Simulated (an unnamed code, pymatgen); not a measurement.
# Powder pattern of Li₂ScBr₄

```cif
data_sample
_cell_length_a 5.92742
_cell_length_b 5.92742
_cell_length_c 6.18849
_cell_angle_alpha 90.0000
_cell_angle_beta 90.0000
_cell_angle_gamma 90.0000
_space_group_name_H-M_alt 'P-42m'
_space_group_IT_number 111
loop_
_space_group_symop_operation_xyz
  'x,y,z'
  'y,-x,-z'
  '-x,-y,z'
  '-y,x,-z'
  'x,-y,-z'
  'y,x,z'
  '-x,y,-z'
  '-y,-x,z'
loop_
_atom_site_label
_atom_site_type_symbol
_atom_site_fract_x
_atom_site_fract_y
_atom_site_fract_z
_atom_site_occupancy
  Br1 Br 0.75001 0.75001 0.26116 1
  Sc1 Sc 0.000000 0.000000 0.000000 1
  Li1 Li 0.500000 0.000000 0.500000 1
```

The structure is made up (other elements in a known structure type) and was relaxed with DFT (PBE) in that symmetry; it need not be stable.

Predict the lines for Mo Kα1 X-rays, λ = 0.7093 Å, 0° to 25° (lines of intensity 2 or more), with no thermal factor.

```csv
2θ (°),d (Å),I,hkl
6.860,5.9274,3.5,100
9.505,4.2806,3.2,101
11.731,3.4703,100.0,111
13.163,3.0942,12.3,002
13.745,2.9637,22.6,200
19.076,2.1403,36.3,202
19.486,2.0957,17.4,220
22.094,1.8508,17.6,113
22.804,1.7939,33.5,311
23.588,1.7352,10.2,222
```

The strongest lines are 111 at 11.73°, 202 at 19.08° and 311 at 22.80°. Calculated with pymatgen: kinematic powder X-ray diffraction, neutral independent atoms without anomalous dispersion, Lorentz-polarisation factor of an unpolarised beam without monochromator.

Intensity goes as |F|² × multiplicity × Lorentz-polarisation factor, with F = Σ f exp(−B s²) × Σ exp 2πi(hx + ky + lz) over the elements, s = sin θ/λ (f in electrons):

| hkl | s (Å⁻¹) | Br: f·T × phase sum | Sc: f·T × phase sum | Li: f·T × phase sum | abs F | m | LP | I |
| --- | --- | --- | --- | --- | --- | --- | --- | --- |
| 111 | 0.144 | 30.38 × (0.00-3.99i) | 16.85 × (1.00) | 1.93 × (2.00) | 123.0 | 8 | 188.5 | 100.0 |
| 220 | 0.239 | 26.12 × (4.00) | 14.00 × (1.00) | 1.64 × (2.00) | 121.8 | 4 | 66.9 | 17.4 |
| 113 | 0.270 | 24.91 × (0.00+3.91i) | 13.15 × (1.00) | 1.58 × (2.00) | 98.8 | 8 | 51.6 | 17.7 |

For 111, |F| is 86 % of what all atoms in phase would give; for 113 it is 85 %.

Predict the lines for neutrons of λ = 1.909 Å, 0° to 70° (lines of intensity 1 or more), with no thermal factor.

| 2θ (°) | d (Å) | I | hkl |
| --- | --- | --- | --- |
| 17.745 | 6.1885 | 19.3 | 001 |
| 18.534 | 5.9274 | 26.6 | 100 |
| 25.768 | 4.2806 | 28.1 | 101 |
| 26.327 | 4.1913 | 23.1 | 110 |
| 31.930 | 3.4703 | 100.0 | 111 |
| 35.935 | 3.0942 | 8.4 | 002 |
| 37.575 | 2.9637 | 16.0 | 200 |
| 40.727 | 2.7430 | 12.0 | 102 |
| 41.843 | 2.6730 | 24.5 | 201 |
| 42.210 | 2.6508 | 11.2 | 210 |
| 45.093 | 2.4894 | 18.1 | 112 |
| 46.123 | 2.4367 | 19.3 | 211 |
| 52.970 | 2.1403 | 63.4 | 202 |
| 54.190 | 2.0957 | 31.0 | 220 |
| 55.125 | 2.0628 | 5.6 | 003 |
| 56.607 | 2.0131 | 13.8 | 212 |
| 57.485 | 1.9849 | 8.9 | 221 |
| 57.775 | 1.9758 | 3.3 | 300 |
| 58.672 | 1.9482 | 6.5 | 103 |
| 60.944 | 1.8822 | 6.1 | 301 |
| 61.225 | 1.8744 | 10.4 | 310 |
| 62.091 | 1.8508 | 30.8 | 113 |
| 64.291 | 1.7939 | 60.7 | 311 |
| 66.747 | 1.7352 | 12.1 | 222 |
| 68.633 | 1.6931 | 3.7 | 203 |
| 69.945 | 1.6653 | 5.1 | 302 |

The strongest lines are 111 at 31.93°, 202 at 52.97° and 311 at 64.29°. These are simulated lines (pymatgen; kinematic powder neutron diffraction, constant wavelength, bound coherent scattering lengths of natural elements, Lorentz factor 1/(sin² θ cos θ), nuclear scattering alone).

Intensity goes as |F|² × multiplicity × Lorentz factor, with F = Σ b exp(−B s²) × Σ exp 2πi(hx + ky + lz) over the elements, s = sin θ/λ (b in fm):

| hkl | s (Å⁻¹) | Br: b·T × phase sum | Sc: b·T × phase sum | Li: b·T × phase sum | abs F | m | L | I |
| --- | --- | --- | --- | --- | --- | --- | --- | --- |
| 111 | 0.144 | 6.79 × (0.00-3.99i) | 12.29 × (1.00) | -1.90 × (2.00) | 28.4 | 8 | 13.7 | 100.0 |
| 100 | 0.084 | 6.79 × (0.00) | 12.29 × (1.00) | -1.90 × (0.00) | 12.3 | 4 | 39.1 | 26.6 |
| 110 | 0.119 | 6.79 × (0.00) | 12.29 × (1.00) | -1.90 × (-2.00) | 16.1 | 4 | 19.8 | 23.1 |

For 111, |F| is 66 % of what all atoms in phase would give; for 100 it is 28 %.

Scattering powers: Br Z = 35, b = 6.795 fm, Sc Z = 21, b = 12.29 fm and Li Z = 3, b = -1.9 fm. Li scatters neutrons with a negative length.

Wall times of the underlying runs (Li2ScBr4), all on 4 threads of Intel Xeon 6975P-C (Granite Rapids), shared host:

| program | run | level | atoms | k-mesh | cutoff | wall time |
| --- | --- | --- | --- | --- | --- | --- |
| pymatgen | X-ray powder pattern | – | – | – | – | 1 s |
| pymatgen | neutron powder pattern | – | – | – | – | 0.93 s |
| unnamed code | cell relaxation | PBE | 7 | 5×5×4 | 420 eV | 12 s |

[Logs are printed without paths, hosts, clocks, repeated set-up lines and the standing remarks that a program may print on its own settings, such as how far it seeks lower states.]

[A formula made up here can match a known compound.]
